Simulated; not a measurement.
# Grüneisen parameters and expansion of RbPt (hypothetical, P-6m2)

Wanted: mode Grüneisen parameters of RbPt (hypothetical) and a free-energy fit over volumes. The crystal structure is hypothetical: it was made by swapping elements on a known structure type.

Calculated with an electronic-structure code; DFT PBE, scalar-relativistic, plane waves, PAW.

## (1) Set-up

The structure is hexagonal, space group P-6m2 (No. 187). The conventional cell has a = 3.608 Å, b = 3.608 Å, c = 5.590 Å, α = 90.00°, β = 90.00°, γ = 120.00°. Nearest to Rb lie 6 Pt at 3.49 Å and 6 Rb at 3.61 Å. Nearest to Pt lie 6 Rb at 3.49 Å. Farther neighbours are not listed.

As a file:

```cif
data_structure
_symmetry_space_group_name_H-M 'P 1'
_symmetry_Int_Tables_number 1
_cell_length_a 3.6082
_cell_length_b 3.6082
_cell_length_c 5.5895
_cell_angle_alpha 90.000
_cell_angle_beta 90.000
_cell_angle_gamma 120.000
_cell_volume 63.02
loop_
_atom_site_label
_atom_site_type_symbol
_atom_site_fract_x
_atom_site_fract_y
_atom_site_fract_z
_atom_site_occupancy
Rb1 Rb 0.00000 0.00000 0.50000 1
Pt2 Pt 0.66667 0.33333 0.00000 1
```

## (2) A first coarse run

Before spending time, one coarse run tells the gap and the pressure of the starting cell.

File input.yaml:

```yaml
crystal:
  lattice:
    - [3.6082, 0.0, 0.0]
    - [-1.8041, 3.12479, 0.0]
    - [0.0, 0.0, 5.58954]
  atoms:
    - { symbol: Rb, position: [0.0, 0.0, 0.5] }
    - { symbol: Pt, position: [0.6666666667, 0.3333333333, 0.0] }
kpoints:
  mp_grid: { grid: [6, 6, 4] }
hamiltonian:
  xc: pbe
scf:
  occupations: { method: gaussian, width: 0.1 }
output:
  forces: true
  stress: true
  eigenvalues: true
```

Started as:

```console
dft run input.yaml --threads 4 --pin off --max-ram 8192MiB --backend cpu --events-out ev --progress --plain --runs-dir out
```

Numbers of over 12 decimals in the logs are rounded to 6 here.

The program printed:

```text
Engine: dft, x86_64-unknown-linux-gnu
Pseudopotentials: kind: paw
Pseudopotential: Rb, paw, valence charge 9, recommended cutoff 420 eV (normal), Rb.paw
Pseudopotential: Pt, paw, valence charge 18, recommended cutoff 420 eV (normal), Pt.paw
Functional definition: PBE
  parameter kappa = 0.804
  parameter beta = 0.066725
  exchange = pbe_x(kappa = kappa, mu = beta*pi^2/3)
  correlation = pbe_c(beta = beta)
Crystal: 2 atoms, lattice volume = 63.021 Å³
Basis set: ecut = 420 eV, 1219 PW (Γ), exchange–correlation on 50×50×80 points (8 copies of the dense FFT grid, shifted against one another)
Bands: 18, of which v1, the nominal top of the filled ones, is band 14 counted from 1 (13 counted from 0)
Symmetry: 12 space group operations
Space group: P-6m2 (ITA 187), of the structure as read, at distance tolerance 4.0e-5 Å
k-points: 21 of 144 (time reversal used)
Non-local potential: Rb, projectors of the file, l = 0: 3, l = 1: 2, l = 2: 2
Non-local potential: Pt, projectors of the file, l = 0: 3, l = 1: 2, l = 2: 2, l = 3: 1
PAW form: soft (Blöchl's): semilocal exchange-correlation on the pseudo side does not see the compensation charge
PAW one-centre angular grid: Rb, 110 points (default); XC on 64 Gauss nodes
PAW one-centre angular grid: Pt, 590 points (default); XC on 64 Gauss nodes
Initial density: superposition of atomic densities (neutral atoms: chi_scale 0, normalization atom), corrected by the library's trained network
Initial wavefunctions: pseudopotential atomic-orbital guess
Functional: x = pbe(κ = 0.804, μ = 0.219515), c = pbe(β = 0.066725)
SCF iter   1: F=—  HF=-15789.046016 eV  |F-HF|=—  |Δ(HF+E_count)|=         —  Δρ=1.70e-3  dr2=1.58e-3  ethr=1.77e-3  ⟨swp⟩=6.4  Hψ=2096  notcnv=0
preconditioner: auto → Resta (q_TF=auto, 2.369 Å⁻¹)  ε∞=5.7  [insulator: Δε(μ)=0.803 eV  Ē_g=8.881 eV  σ=0.100 eV  W_gap=0.60  n_scr=22 (ndim 8)  ℏωp=19.3 eV  f_vac=0.009  D(μ)=0.97/eV (n_scr^D=2)  ε∞_Penn≈5.7]
SCF iter   2: F=—  HF=-15789.047222 eV  |F-HF|=—  |Δ(HF+E_count)|=   1.21e-3  Δρ=9.15e-4  dr2=3.20e-4  ethr=5.85e-6  ⟨swp⟩=3.0  Hψ=889  notcnv=0
SCF iter   3: F=—  HF=-15789.047407 eV  |F-HF|=—  |Δ(HF+E_count)|=   1.86e-4  Δρ=3.34e-4  dr2=1.35e-4  ethr=1.19e-6  ⟨swp⟩=2.5  Hψ=583  notcnv=0
SCF iter   4: F=—  HF=-15789.047416 eV  |F-HF|=—  |Δ(HF+E_count)|=   8.30e-6  Δρ=1.73e-4  dr2=4.31e-5  ethr=4.98e-7  ⟨swp⟩=1.0  Hψ=370  notcnv=0
SCF iter   5: F=—  HF=-15789.047416 eV  |F-HF|=—  |Δ(HF+E_count)|=   3.49e-7  Δρ=7.08e-5  dr2=8.38e-6  ethr=1.60e-7  ⟨swp⟩=1.3  Hψ=378  notcnv=0
SCF iter   6: F=—  HF=-15789.047415 eV  |F-HF|=—  |Δ(HF+E_count)|=   1.44e-6  Δρ=1.31e-5  dr2=2.93e-7  ethr=3.10e-8  ⟨swp⟩=2.0  Hψ=419  notcnv=0
SCF iter   7: F=-15789.047415 eV  HF=-15789.047415 eV  |F-HF|=7.12e-9  |Δ(HF+E_count)|=   2.67e-8  Δρ=2.93e-6  dr2=9.88e-9  ethr=3.70e-10  ⟨swp⟩=7.1  Hψ=1682  notcnv=0
SCF 1 converged in 7 iterations: F = -15789.047415 eV  dr2 = 9.88e-9
  greatest PAW one-centre occupation: 1.000 electrons in one spin orbital (limit 2), on the Pt atom at site 1 (counted from 0), in its partial waves of l = 0
SCF converged after 7 iterations
Free energy (F): -15789.047415 eV
Harris-Foulkes:  -15789.047415 eV  (|F-HF|=7.12e-9)
Internal energy: -15789.042642 eV  (E = F + TS)
E sigma→0 (E₀):  -15789.045028 eV
Entropy (-TS):   -0.004772 eV (-2.386 meV/atom)
Fermi energy:    7.989363 eV
--- Per-component energies (eV) ---
  E_band       = -416.232946
  E_kinetic    = 830.074643
  E_local      = -3184.258434  (includes V_loc(G=0)·N_el)
  E_nonlocal   = 375.814610
  E_hartree    = 1162.918354
  E_xc         = -390.057164
  E_vxc        = -436.385356  (∫ρ·V_xc dr)
  E_paw        = -12073.084646  (= ΣΔE_a)
  E_vpaw       = -327.310368  (= ΣTr[D̂ρ^β])
  E_aug_tail   = 0.000193  (compensation charges beyond the density's cutoff)
  E_ewald      = -2510.450198
  E_smearing   = -0.004772  (= −TS)
  E_closure    = 0.000000  (closes the sum)
  Σ components = -15789.047415   (vs F -15789.047415, Δ=0.00e0)
--- Forces (eV/Å), atoms counted from 1 ---
  atom   1  Rb    -0.00000000    -0.00000000     0.00000000
  atom   2  Pt    -0.00000000    -0.00000000     0.00000000
  max |Σ_I F_I| component: 9.25e-17 eV/Å
--- Stress (GPa, compression-positive) ---
       -5.078447       0.000000      -0.000000
       -0.000000      -5.078447      -0.000000
       -0.000000      -0.000000      -4.229433
  P = ⅓ Tr σ = -4.7954 GPa (-47.954 kbar)
--- Band table (eV; the first three rows and the last of 21) ---
  k-point 0: bands = [... 10 lower, 7.0182, 7.0182, 7.4873, 7.4873, 10.7198, 11.3935, 14.1237, 14.1237]
  k-point 1: bands = [... 10 lower, 7.0064, 7.0064, 7.4874, 7.4874, 9.2231, 12.2055, 14.2558, 14.2558]
  k-point 2: bands = [... 10 lower, 6.9958, 7.0301, 7.4861, 7.4861, 7.9037, 12.4733, 14.4142, 14.4142]
  k-point 20: bands = [... 10 lower, 6.9425, 6.9727, 7.0941, 9.1761, 11.0441, 11.8397, 12.9965, 13.0400]
```

It took 1.6 s on 4 threads of Intel Xeon Platinum 8559C (Emerald Rapids), shared host; peak memory 0.39 GiB.

Numbers from this step:

| Quantity | Value |
| --- | --- |
| pressure | -4.795 GPa |
| volume per atom | 31.51 Å³ |
| gap on the k-mesh | 0 eV |

The start is under -4.8 GPa at this level and looks like a metal on this mesh.

## (3) Relaxation

The vibrations must be taken about the equilibrium of this functional, not about the starting cell, so the structure is relaxed.

input.yaml, the sections that differ from step 2:

```yaml
kpoints:
  mp_grid: { grid: [15, 15, 8] }
output:
  forces: true
  stress: true
  eigenvalues: true
  write_density: true
  write_potential: true
  elf: true
  volumetric_format: npy
relax:
  adjacent_minimum: "off"
  f_tol: 0.005
  max_steps: 80
  cell: { stress_tol: 0.05 }
# crystal, hamiltonian, scf: as in step 2
```

The program printed:

```text
[...]
Crystal: 2 atoms, lattice volume = 63.021 Å³
Basis set: ecut = 420 eV, 1219 PW (Γ), exchange–correlation on 50×50×80 points (8 copies of the dense FFT grid, shifted against one another)
Bands: 18, of which v1, the nominal top of the filled ones, is band 14 counted from 1 (13 counted from 0)
Symmetry: 12 space group operations
[...]
k-points: 135 of 1800 (time reversal used)
[...]
SCF iter   1: F=—  HF=-15789.002731 eV  |F-HF|=—  |Δ(HF+E_count)|=         —  Δρ=2.31e-3  dr2=4.31e-3  ethr=1.77e-3  ⟨swp⟩=6.4  Hψ=13536  notcnv=0
[...]
SCF iter   8: F=-15789.003693 eV  HF=-15789.003693 eV  |F-HF|=2.28e-9  |Δ(HF+E_count)|=   7.78e-9  Δρ=1.99e-6  dr2=3.73e-9  ethr=3.70e-10  ⟨swp⟩=9.9  Hψ=15567  notcnv=0
SCF 1 converged in 8 iterations: F = -15789.003693 eV  dr2 = 3.73e-9
[...]
relax step   1: F+E_penalty+E_count = -15789.00369323 eV  Δ(F+E_penalty+E_count) = +0.000e0 eV  max|allowed force component| = 1.388e-17 eV/Å  Δτ_max = 0.0000 Å  P = -4.620 GPa  Ω = 63.021 Å³  (8 SCF iters, dr2 threshold 1.00e-7 eV, accepted)
Crystal: 2 atoms, lattice volume = 55.989 Å³
Basis set: ecut = 420 eV, 1093 PW (Γ), exchange–correlation on 50×50×80 points (8 copies of the dense FFT grid, shifted against one another)
[...]
iter 1 solved again at ethr=8.29e-4 eV; its pass at ethr=3.10e-3 eV (dr2=2.24e-1 eV) is discarded
[...]
SCF iter   7: F=-15789.181569 eV  HF=-15789.181569 eV  |F-HF|=5.61e-8  |Δ(HF+E_count)|=   2.62e-6  Δρ=1.41e-5  dr2=1.35e-7  ethr=7.41e-10  ⟨swp⟩=8.3  Hψ=19048  notcnv=0
SCF 2 converged in 7 iterations: F = -15789.181569 eV  dr2 = 1.35e-7
relax step   2: F+E_penalty+E_count = -15789.18156917 eV  Δ(F+E_penalty+E_count) = -1.779e-1 eV  max|allowed force component| = 9.252e-18 eV/Å  Δτ_max = 0.0000 Å  P = -3.116 GPa  Ω = 55.989 Å³  energy of the carried Pulay correction = +7.157e-4 eV  (7 SCF iters, dr2 threshold 2.00e-7 eV, accepted)
Crystal: 2 atoms, lattice volume = 50.289 Å³
Basis set: ecut = 420 eV, 989 PW (Γ), exchange–correlation on 50×50×80 points (8 copies of the dense FFT grid, shifted against one another)
[...]
SCF iter   8: F=-15789.308490 eV  HF=-15789.308490 eV  |F-HF|=1.13e-8  |Δ(HF+E_count)|=   6.55e-8  Δρ=6.16e-6  dr2=2.93e-8  ethr=7.41e-10  ⟨swp⟩=10.2  Hψ=17954  notcnv=0
SCF 3 converged in 8 iterations: F = -15789.308490 eV  dr2 = 2.93e-8
relax step   3: F+E_penalty+E_count = -15789.30849012 eV  Δ(F+E_penalty+E_count) = -1.269e-1 eV  max|allowed force component| = 1.388e-17 eV/Å  Δτ_max = 0.0000 Å  P = -1.250 GPa  Ω = 50.289 Å³  energy of the carried Pulay correction = +1.390e-3 eV  (8 SCF iters, dr2 threshold 2.00e-7 eV, accepted)
[...]
relax step   4: F+E_penalty+E_count = -15789.34821154 eV  Δ(F+E_penalty+E_count) = -3.972e-2 eV  max|allowed force component| = 1.619e-17 eV/Å  Δτ_max = 0.0000 Å  P = +1.379 GPa  Ω = 46.027 Å³  energy of the carried Pulay correction = +1.961e-3 eV  (8 SCF iters, dr2 threshold 2.00e-7 eV, accepted)
[...]
relax step   5: F+E_penalty+E_count = -15789.35390546 eV  Δ(F+E_penalty+E_count) = -5.694e-3 eV  max|allowed force component| = 1.388e-17 eV/Å  Δτ_max = 0.0000 Å  P = -0.252 GPa  Ω = 47.623 Å³  energy of the carried Pulay correction = +1.756e-3 eV  (7 SCF iters, dr2 threshold 2.00e-7 eV, accepted)
[...]
relax step   6: F+E_penalty+E_count = -15789.35414168 eV  Δ(F+E_penalty+E_count) = -2.362e-4 eV  max|allowed force component| = 1.850e-17 eV/Å  Δτ_max = 0.0000 Å  P = -0.007 GPa  Ω = 47.396 Å³  energy of the carried Pulay correction = +1.783e-3 eV  (6 SCF iters, dr2 threshold 2.00e-7 eV, accepted)
Basis set: ecut = 420 eV, 895 PW (Γ), exchange–correlation on 48×48×80 points (8 copies of the dense FFT grid, shifted against one another)
[...]
SCF iter   7: F=-15789.352509 eV  HF=-15789.352509 eV  |F-HF|=2.00e-11  |Δ(HF+E_count)|=  9.09e-12  Δρ=9.37e-8  dr2=1.22e-11  ethr=1.00e-12  ⟨swp⟩=6.1  Hψ=10544  notcnv=0
SCF 7 converged in 7 iterations: F = -15789.352509 eV  dr2 = 1.22e-11
relax step   7: F+E_penalty+E_count = -15789.35250919 eV  Δ(F+E_penalty+E_count) = +1.632e-3 eV  max|allowed force component| = 1.619e-17 eV/Å  Δτ_max = 0.0000 Å  P = -0.017 GPa  Ω = 47.396 Å³  stress off target by 2.49e-2 GPa  SCF on the basis re-selected at this cell (its energy is not comparable with the rows above)  (7 SCF iters)
basis re-selected at this cell: Δ(F+E_penalty+E_count) = +1.632e-3 eV, ΔP = -0.010 GPa vs the last step (what re-selecting the basis moved, of the pressure what is left beyond the Pulay correction that the steps carried, after the strain that the cell walked since its last selection, with what the two solves' SCF thresholds leave and, on support functions, any second-order correction that the steps lacked; it is no measure of the basis error at this ecutwfc). The dense FFT grid was sized anew with the basis: this SCF ran on 24×24×40 points, the steps before it on 25×25×40, so part of this shift can come from that change (see relax.cell in the input reference). [rest of the remark cut]
SCF converged after 7 iterations
Free energy (F): -15789.352509 eV
[...]
Internal energy: -15789.345988 eV  (E = F + TS)
E sigma→0 (E₀):  -15789.349249 eV
Entropy (-TS):   -0.006521 eV (-3.261 meV/atom)
Fermi energy:    12.604497 eV
[...]
--- Stress (GPa, compression-positive) ---
       -0.024929       0.000000      -0.000000
        0.000000      -0.024929       0.000000
       -0.000000       0.000000      -0.000807
  P = ⅓ Tr σ = -0.0169 GPa (-0.169 kbar)
--- Band table (eV; the first three rows and the last of 135) ---
  k-point 0: bands = [... 10 lower, 10.7013, 10.7013, 11.6840, 11.6840, 14.5948, 15.4446, 18.3541, 18.3541]
  k-point 1: bands = [... 10 lower, 10.6984, 10.6984, 11.6841, 11.6841, 14.2442, 15.4599, 18.3797, 18.3797]
  k-point 2: bands = [... 10 lower, 10.6914, 10.6914, 11.6842, 11.6842, 13.4277, 15.4475, 18.4443, 18.4443]
  k-point 134: bands = [... 10 lower, 10.4476, 10.4969, 10.6892, 14.4368, 15.3047, 16.9559, 17.9647, 18.5823]
--- Relaxed structure (6 steps of the walk, 6 accepted, 1 SCFs on fresh bases) ---
  F+E_penalty+E_count = -15789.35250919 eV   max|allowed force component| = 1.619e-17 eV/Å   (the final SCF, on the basis selected at the relaxed cell)
  cell:  # Å, volume = 47.3956 Å³
    - [3.153473, -5.048465444345352e-17, 0]
    - [-1.576737, 2.730988, 0]
    - [0, 0, 5.503380]
  atoms:
    - { symbol: Rb, position: [-2.7755575615628914e-17, 0, 0.5] }
    - { symbol: Pt, position: [0.666667, 0.333333, 0.0] }
```

It took 15 s on 4 threads; peak memory 0.59 GiB; 57 s of CPU time.

Step by step:

| step | energy less that of the first step (eV) | largest force component (eV/Å) | pressure (GPa) | volume (Å³) |
| --- | --- | --- | --- | --- |
| 1 | 0.0000 | 0.0000 | -4.62 | 63.02 |
| 2 | -0.1779 | 0.0000 | -3.12 | 55.99 |
| 3 | -0.3048 | 0.0000 | -1.25 | 50.29 |
| 4 | -0.3445 | 0.0000 | 1.38 | 46.03 |
| 5 | -0.3502 | 0.0000 | -0.25 | 47.62 |
| 6 | -0.3504 | 0.0000 | -0.01 | 47.40 |
| 7* | -0.3488 | 0.0000 | -0.02 | 47.40 |

Relaxation steps marked * repeat the geometry before them on a plane-wave basis chosen anew for their cell, so energy and pressure can jump there.

The run keeps the 12 symmetry operations that it works with, so distortions that break them were not tested.

| cell as run | before | after | change |
| --- | --- | --- | --- |
| a (Å) | 3.608 | 3.153 | -12.6 % |
| b (Å) | 3.608 | 3.153 | -12.6 % |
| c (Å) | 5.590 | 5.503 | -1.5 % |
| volume (Å³/atom) | 31.51 | 23.70 | -24.8 % |

The relaxed structure:

```cif
data_structure
_symmetry_space_group_name_H-M 'P 1'
_symmetry_Int_Tables_number 1
_cell_length_a 3.1535
_cell_length_b 3.1535
_cell_length_c 5.5034
_cell_angle_alpha 90.000
_cell_angle_beta 90.000
_cell_angle_gamma 120.000
_cell_volume 47.40
loop_
_atom_site_label
_atom_site_type_symbol
_atom_site_fract_x
_atom_site_fract_y
_atom_site_fract_z
_atom_site_occupancy
Rb1 Rb 0.00000 0.00000 0.50000 1
Pt2 Pt 0.66667 0.33333 0.00000 1
```

Numbers from this step:

```
pressure        : -0.01689 GPa
volume per atom : 23.70 Å³
```

Valence density in the ac plane at fractional y = 0.333, with atoms of Pt within 0.2 Å of it. It is the smooth field of the valence electrons, not physical close to the nuclei.

Ten steps, logarithmic in the rise over the least value, from '0' (0 e/Å³) to '9' (12 e/Å³):
```
3211234689999875
3211124678998864
2111123567887654
2111112345666543
1100012234444332
1000001122332221
0000000111111111
0000000001111000
0111100000000000
1122111000000001
2233221100000001
2333332100000012
3444432100000012
3444432100000012
3444432100000012
2333332100000012
2233221100000001
1122111000000001
0111100000000000
0000000001111000
0000000111111111
1000001122332221
1100012234444332
2111112345666543
2111123567887654
3211124678998864
3211234689999875
3211235789999975
```
Columns run along a (3.2 Å), rows up along c (5.5 Å). Atoms in or near the plane, at fractional coordinates: Pt at (0.67, 0.00).

ELF in the ac plane at fractional y = 0.333, with atoms of Pt within 0.2 Å of it. It is the smooth field of the valence electrons, not physical close to the nuclei.

Values, 24 rows by 16 columns, each cell a mean:
```
0.28 0.25 0.26 0.26 0.25 0.26 0.35 0.51 0.63 0.67 0.67 0.67 0.67 0.65 0.56 0.40
0.28 0.26 0.25 0.25 0.26 0.27 0.34 0.47 0.58 0.63 0.63 0.63 0.63 0.60 0.51 0.37
0.29 0.26 0.23 0.23 0.25 0.28 0.32 0.40 0.49 0.53 0.54 0.54 0.54 0.51 0.43 0.35
0.28 0.23 0.20 0.19 0.22 0.27 0.32 0.36 0.40 0.43 0.43 0.43 0.43 0.41 0.37 0.33
0.23 0.17 0.14 0.13 0.16 0.21 0.28 0.33 0.37 0.38 0.38 0.38 0.38 0.37 0.35 0.30
0.13 0.10 0.08 0.08 0.09 0.12 0.17 0.25 0.32 0.36 0.38 0.38 0.37 0.33 0.27 0.20
0.08 0.08 0.09 0.09 0.08 0.08 0.08 0.12 0.18 0.25 0.29 0.30 0.26 0.20 0.14 0.09
0.15 0.22 0.27 0.28 0.23 0.16 0.10 0.08 0.08 0.12 0.15 0.15 0.13 0.09 0.08 0.10
0.36 0.49 0.57 0.58 0.53 0.40 0.24 0.11 0.06 0.06 0.06 0.06 0.06 0.06 0.10 0.21
0.58 0.70 0.76 0.77 0.74 0.64 0.45 0.22 0.08 0.04 0.03 0.03 0.04 0.07 0.19 0.39
0.70 0.79 0.83 0.83 0.82 0.76 0.61 0.34 0.12 0.04 0.02 0.02 0.04 0.10 0.29 0.52
0.74 0.82 0.84 0.85 0.84 0.79 0.66 0.40 0.14 0.04 0.02 0.02 0.04 0.12 0.33 0.57
0.71 0.80 0.83 0.84 0.82 0.77 0.62 0.35 0.12 0.04 0.02 0.02 0.04 0.11 0.30 0.54
0.60 0.72 0.77 0.78 0.75 0.66 0.48 0.24 0.09 0.04 0.03 0.03 0.04 0.08 0.21 0.41
0.39 0.53 0.60 0.61 0.56 0.44 0.26 0.12 0.07 0.05 0.06 0.06 0.05 0.06 0.11 0.23
0.17 0.25 0.31 0.32 0.27 0.19 0.11 0.08 0.08 0.11 0.14 0.14 0.12 0.09 0.08 0.11
0.08 0.10 0.11 0.11 0.10 0.08 0.08 0.11 0.16 0.23 0.27 0.28 0.24 0.18 0.13 0.09
0.11 0.08 0.07 0.07 0.08 0.10 0.15 0.22 0.30 0.35 0.37 0.37 0.35 0.31 0.24 0.17
0.22 0.16 0.13 0.13 0.15 0.20 0.27 0.33 0.36 0.38 0.38 0.38 0.38 0.37 0.34 0.29
0.28 0.23 0.19 0.19 0.21 0.26 0.32 0.36 0.39 0.41 0.42 0.42 0.42 0.40 0.37 0.33
0.29 0.26 0.23 0.23 0.25 0.28 0.32 0.40 0.47 0.52 0.53 0.53 0.53 0.49 0.42 0.34
0.28 0.26 0.25 0.25 0.26 0.27 0.33 0.46 0.57 0.62 0.62 0.62 0.62 0.59 0.50 0.37
0.28 0.25 0.26 0.26 0.25 0.26 0.35 0.51 0.63 0.67 0.66 0.66 0.67 0.65 0.55 0.40
0.28 0.25 0.27 0.27 0.25 0.26 0.36 0.52 0.64 0.68 0.68 0.68 0.68 0.66 0.57 0.41
```
Columns run along a (3.2 Å), rows up along c (5.5 Å). Atoms in or near the plane, at fractional coordinates: Pt at (0.67, 0.00).

Electrostatic potential energy in the ac plane at fractional y = 0.333, with atoms of Pt within 0.2 Å of it. With pseudopotentials it is smooth inside the atoms' cores, unlike the true potential.

Ten even steps from '0' (-62 eV) to '9' (15 eV):
```
8999997410000036
9999998531000247
9999998753222468
9999999876555789
9999999998888899
9999999999999999
9999999999999999
9999999999999999
9999999999999999
9988999999999999
8888889999999999
8877888999999998
8777788899999988
8777788899999988
8777788899999988
8877888999999998
8888889999999999
9988999999999999
9999999999999999
9999999999999999
9999999999999999
9999999999999999
9999999998888899
9999999876555789
9999998753222468
9999998531000247
8999997410000036
8999997310000026
```
Columns run along a (3.2 Å; values clipped at the 3rd and 97th percentile), rows up along c (5.5 Å). Atoms in or near the plane, at fractional coordinates: Pt at (0.67, 0.00).

The relaxation ends with a pressure of -0.02 GPa.

## (4) A second relaxation

The relaxation is run once more from where the first one ended, as the script does after a large change of volume or of the gap, with mesh and occupations reviewed.

input.yaml, the sections that differ from step 3:

```yaml
crystal:
  lattice:
    - [3.1534730058, 0.0, 0.0]
    - [-1.5767365029, 2.7309877332, 0.0]
    - [0.0, 0.0, 5.5033797012]
  atoms:
    - { symbol: Rb, position: [0.0, 0.0, 0.5] }
    - { symbol: Pt, position: [0.6666666667, 0.3333333333, 0.0] }
output:
  forces: true
  stress: true
  eigenvalues: true
# kpoints, hamiltonian, scf, relax: as in step 3
```

The program printed:

```text
[...]
Crystal: 2 atoms, lattice volume = 47.396 Å³
Basis set: ecut = 420 eV, 895 PW (Γ), exchange–correlation on 48×48×80 points (8 copies of the dense FFT grid, shifted against one another)
Bands: 18, of which v1, the nominal top of the filled ones, is band 14 counted from 1 (13 counted from 0)
Symmetry: 12 space group operations
[...]
k-points: 135 of 1800 (time reversal used)
[...]
k-point 134: bands = [... 10 lower, 10.4476, 10.4969, 10.6892, 14.4368, 15.3047, 16.9559, 17.9647, 18.5823]
--- Relaxed structure (1 steps of the walk, 1 accepted, 1 SCFs on fresh bases) ---
[...]
cell:  # Å, volume = 47.3956 Å³
    - [3.153473, 0.0, 0.0]
    - [-1.576737, 2.730988, 0.0]
    - [0.0, 0.0, 5.5033797012]
  atoms:
    - { symbol: Rb, position: [-2.7755575615628914e-17, 0.0, 0.5] }
    - { symbol: Pt, position: [0.666667, 0.333333, 0.0] }
[key lines of the parts left out:]
SCF converged after 6 iterations
Free energy (F): -15789.352509 eV
Fermi energy:    12.604495 eV
P = ⅓ Tr σ = -0.0169 GPa (-0.169 kbar)
```

Elapsed: 3.3 s, on 4 threads; peak memory 0.53 GiB.

Little changed from the start: no atom moved by 0.005 Å and no cell edge by 0.1 %.

(Part 1 of 4 ends here.)

[Logs are printed without paths, hosts, clocks, repeated set-up lines and the standing remarks that a program may print on its own settings, such as how far it seeks lower states.]

[Hosts, paths, dates, database ids (printed as entryN), source tags and the programs' standing remarks are cut or masked in the printed files.]

[A step with changed settings may run another functional than the one named; its input shows which.]


